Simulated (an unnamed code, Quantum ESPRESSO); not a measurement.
# Surface energy of bulk-terminated Ir(110) from slab energies, with a prediction for a 13-layer slab

The surface energy $\gamma$ is the cost of making unit area of surface. It enters the equilibrium shape of metal particles, including those used as catalysts, and it decides which faces they expose. A periodic calculation cannot treat a half-infinite crystal, so $\gamma$ has to be extracted from slabs with two faces. For Ir(110) we ask what a straight line through five slab energies gives, whether two slabs alone would serve as well, and what the line predicts for a thicker slab kept out of the fit.

## From slab energies to a surface energy

Let a slab have $N$ layers, one atom per layer in the surface cell, and two equal faces of area $A$. We assume that its middle is bulk-like and that its faces do not influence each other. Each added layer then costs the bulk energy $e_b$:

$$E(N)=2\gamma A+N e_b .$$

The total energies are enormous beside the surface term, so we take off a fixed energy $e_{\rm ref}$ per layer:

$$\Delta E(N)=E(N)-N e_{\rm ref}=2\gamma A+N(e_b-e_{\rm ref}).$$

The intercept does not depend on $e_{\rm ref}$; an imperfect choice is absorbed by the slope $b=e_b-e_{\rm ref}$. With $u=N-\bar N$ and $w=\Delta E-\overline{\Delta E}$, least squares gives

$$b=\frac{S_{xy}}{S_{xx}},\qquad 2\gamma A=\overline{\Delta E}-b\bar N,\qquad S_{xx}=\sum u^2,\quad S_{xy}=\sum uw .$$

If $e_b$ came instead from a separate bulk run with an error $\delta$, the surface energy would be wrong by $-N\delta/2A$, and would drift as the slab thickened. Taking the slope from the slabs avoids this.

The incremental method also takes $e_b$ from slabs, but from only two neighbours in the series. For slabs one layer apart, noise $\delta$ in their energy difference is multiplied by $N$ on the way to $2\gamma A$. For a spacing of two layers the factor is $N/2$.

## The fitted line

| quantity | symbol | value | unit | origin |
| --- | --- | --- | --- | --- |
| area of the surface cell (one atom a layer) | $A$ | 10.43 | Å² | from the cell |
| layers of the withheld slab | $N^*$ | 13 | – | setting of the series |
| reference energy a layer, taken off N times to keep the numbers short | $e_{\rm ref}$ | −11935.33 | eV | chosen round value near the bulk energy an atom |
| ΔE at 8 layers (from the table) | $\Delta E_{8}$ | 4129.5 | meV | computed [1] |
| ΔE at 10 layers (from the table) | $\Delta E_{10}$ | 4198.2 | meV | computed [1] |

[1] Computed: unnamed code, plane-wave DFT, PBE, unnamed-code PAW.

Constants: $e$ = 1.6022×10⁻¹⁹ C.

The slabs are cut from the bulk crystal and not relaxed.

Slab energies less N e_ref; u = N less its mean, w = ΔE less its mean; the sums of the last two columns are S_xx and S_xy (computed: unnamed code, plane-wave DFT, PBE, unnamed-code PAW):

| row | N | ΔE (meV) | u | w | u² | u·w |
| --- | --- | --- | --- | --- | --- | --- |
| 1 | 4 | 4199.2 | −2.6 | 58.66 | 6.760 | −152.52 |
| 2 | 5 | 4113.3 | −1.6 | −27.24 | 2.560 | 43.58 |
| 3 | 6 | 4062.5 | −0.6 | −78.04 | 0.360 | 46.82 |
| 4 | 8 | 4129.5 | 1.4 | −11.04 | 1.960 | −15.46 |
| 5 | 10 | 4198.2 | 3.4 | 57.66 | 11.560 | 196.04 |
| sum | 33 | 20702.7 |  |  | 23.200 | 118.46 |
| mean | 6.6 | 4140.54 |  |  |  |  |

The sums in the table give the slope,

$$b=\frac{118.46}{23.200}=5.106\ \text{meV per layer},$$

and the intercept,

$$2\gamma A=4140.54-5.106\times6.6=4106.84\ \text{meV}.$$

Half of this belongs to each face:

$$\gamma A=\frac{4106.84\times10^{-3}}{2}=2.05\ \text{eV per surface atom}.$$

With $1\ \text{eV}=1.6022\times10^{-19}\ \text{J}$ and $1\ \text{m}^2=10^{20}\ \text{Å}^2$,

$$\gamma=\frac{4106.84\times10^{-3}}{2\times10.43}\times1.6022\times10^{-19}\times10^{20}=3.15\ \text{J/m}^2 .$$

## Scatter and its effect on the intercept

Residuals of the line, ΔE less (intercept + slope × N) (arithmetic):

| N | ΔE | line | residual |
| --- | --- | --- | --- |
| 4 | 4199.2 | 4127.26 | 71.94 |
| 5 | 4113.3 | 4132.37 | −19.07 |
| 6 | 4062.5 | 4137.48 | −74.98 |
| 8 | 4129.5 | 4147.69 | −18.19 |
| 10 | 4198.2 | 4157.90 | 40.30 |

We square the five residuals $r_i$, add them, divide by $n-2=3$ and take the root:

$$s=\sqrt{\frac{\sum r_i^2}{n-2}}=66\ \text{meV}.$$

If the residuals were independent, the variance of the mean would be $s^2/n$ and that of the slope $s^2/S_{xx}$. The intercept combines the two:

$$\sigma_a=s\sqrt{\frac1n+\frac{\bar N^2}{S_{xx}}}
=66\sqrt{\frac15+\frac{6.6^2}{23.200}}=95.1\ \text{meV},$$

$$\sigma_\gamma=\frac{95.1\times10^{-3}}{2\times10.43}\times1.6022\times10^{-19}\times10^{20}=0.073\ \text{J/m}^2 .$$

The residuals are not independent, however. Both ends lie above the line and the middle lies below it, so this error measures scatter but does not cover a systematic tilt.

## Two slabs alone

The slabs of 8 and 10 layers give

$$b_{\rm inc}=\frac{4198.2-4129.5}{10-8}=34.35\ \text{meV per layer},$$

$$\Delta E_{10}-10\,b_{\rm inc}=4198.2-10\times34.35=3855\ \text{meV},$$

$$\gamma_{\rm inc}=\frac{3.855}{2\times10.43}\times1.6022\times10^{-19}\times10^{20}=2.96\ \text{J/m}^2 .$$

This is 0.19 J/m² below the fitted value, well over two standard errors. Either the pair has amplified an oscillation, or the thinner slabs have tilted the fit. The withheld slab can help to decide.

## Prediction for 13 layers

The fitted line gives

$$\Delta E^*=4106.84+5.106\times13=4173.2\ \text{meV}.$$

A new slab brings its own scatter $s$ in addition to the uncertainty of the line, so

$$\sigma_{\rm pred}=66\sqrt{1+\frac15+\frac{(13-6.6)^2}{23.200}}=110\ \text{meV}.$$

The 3-layer slab was also left out of the fit, because three layers leave little room for a bulk-like middle.

Further members of the series, neither fitted nor withheld (too thin for a bulk-like middle) (computed: unnamed code, plane-wave DFT, PBE, unnamed-code PAW):

| N | ΔE (meV) | ΔE less the line (meV) |
| --- | --- | --- |
| 3 | 3956.9 | −165.3 |

| quantity | estimate | reference | unit | estimate less reference |
| --- | --- | --- | --- | --- |
| ΔE of the slab of 13 layers | 4173.2 | 4291.5 (a) | meV | −120 |
| surface energy, against a straight line through slabs of 4 to 8 layers at the same lattice constant in another calculation | 3.15 | 3.23 (b) | J/m² | −0.080 (−2.5 %) |

(a) Full calculation of the withheld slab, by the unnamed code, plane-wave DFT, PBE, unnamed-code PAW.

(b) Full calculation: Quantum ESPRESSO 7.5, plane-wave DFT, PBE, GBRV ultrasoft pseudopotentials.

## Which slope to believe

The prediction is 118.3 meV below the full calculation for 13 layers, slightly more than one standard error. That is statistically unremarkable, but the thicker slabs show a clear pattern. From 6 to 8 layers $\Delta E$ rises by about 67 meV, from 8 to 10 by about 69 meV, and from 10 to 13 by about 93 meV. These are slopes of about 34, 34 and 31 meV per layer, all far above the fitted slope. Extending the two-slab line to 13 layers would miss by only about 10 meV.

The data therefore favour the incremental slope here. The slabs of 4 and 5 layers lie high, lift the left end of the fitted line and make its intercept too large. Replacing 34 by 31 meV per layer in the incremental estimate would raise $\gamma$ by only about 0.02 J/m². A value near 3.0 J/m² is thus better supported than the five-slab result. This success does not make the method safe in general: a pair containing one of the high slabs would have amplified its deviation.

The 3-layer slab happens to lie close to the line of the thick slabs, so the approach to bulk behaviour is not monotonic. Standing electron waves across the film can produce such behaviour; assigning the high energies at 4 and 5 layers to them is a conjecture.

The separate calculation of $\gamma$ agrees with the five-slab fit to about one standard error. It uses the same functional, and its range also begins at 4 layers. Its slabs of 4 and 5 layers likewise lie above the trend of its thicker ones, so it shares the tilt and lends no independent support to the higher value.

## Range of validity

The linear law holds for neutral slabs with equal faces, thick enough for the two surfaces to be independent. For Ir(110) the energies used here support it from about 6 layers upward. In thinner films the interaction between the faces adds an energy that depends on thickness, and a single $\gamma$ no longer describes the film.

The result belongs to a static, clean surface with atoms on bulk sites. Relaxation lowers $\gamma$, noticeably on an open face such as this one, and real clean Ir(110) also reconstructs. PBE tends to understate metal surface energies, which acts the other way when the result is carried to a real crystal. At finite temperature the surface free energy replaces $\gamma$, with vibrations and, when hot enough, surface disorder contributing. Adsorbed gas requires a further term for the exchange of atoms with its reservoir.

Wall times in the study that this comes from, which may hold more runs than are used here (PBE, Ir), on shared hosts:

| program | run | atoms | k-mesh | cutoff | hardware | wall time |
| --- | --- | --- | --- | --- | --- | --- |
| unnamed code | SCF | 1 | 11×15×1 | 420 eV | 2 threads of Arm Neoverse N1 | 20 s |
| unnamed code | SCF | 2 | 11×15×1 | 420 eV | 2 threads of Arm Neoverse N1 | 26 s |
| unnamed code | SCF | 3 | 11×15×1 | 420 eV | 2 threads of Arm Neoverse N1 | 43 s |
| unnamed code | SCF | 4 | 11×15×1 | 420 eV | 2 threads of Arm Neoverse N1 | 64 s |
| unnamed code | SCF | 5 | 11×15×1 | 420 eV | 2 threads of Arm Neoverse N1 | 86 s |
| unnamed code | SCF | 6 | 11×15×1 | 420 eV | 2 threads of Arm Neoverse N1 | 2 min |
| unnamed code | SCF | 8 | 11×15×1 | 420 eV | 2 threads of Arm Neoverse N1 | 3.2 min |
| unnamed code | SCF | 10 | 11×15×1 | 420 eV | 2 threads of Arm Neoverse N1 | 5 min |
| unnamed code | SCF | 13 | 11×15×1 | 420 eV | 2 threads of Arm Neoverse N1 | 8 min |
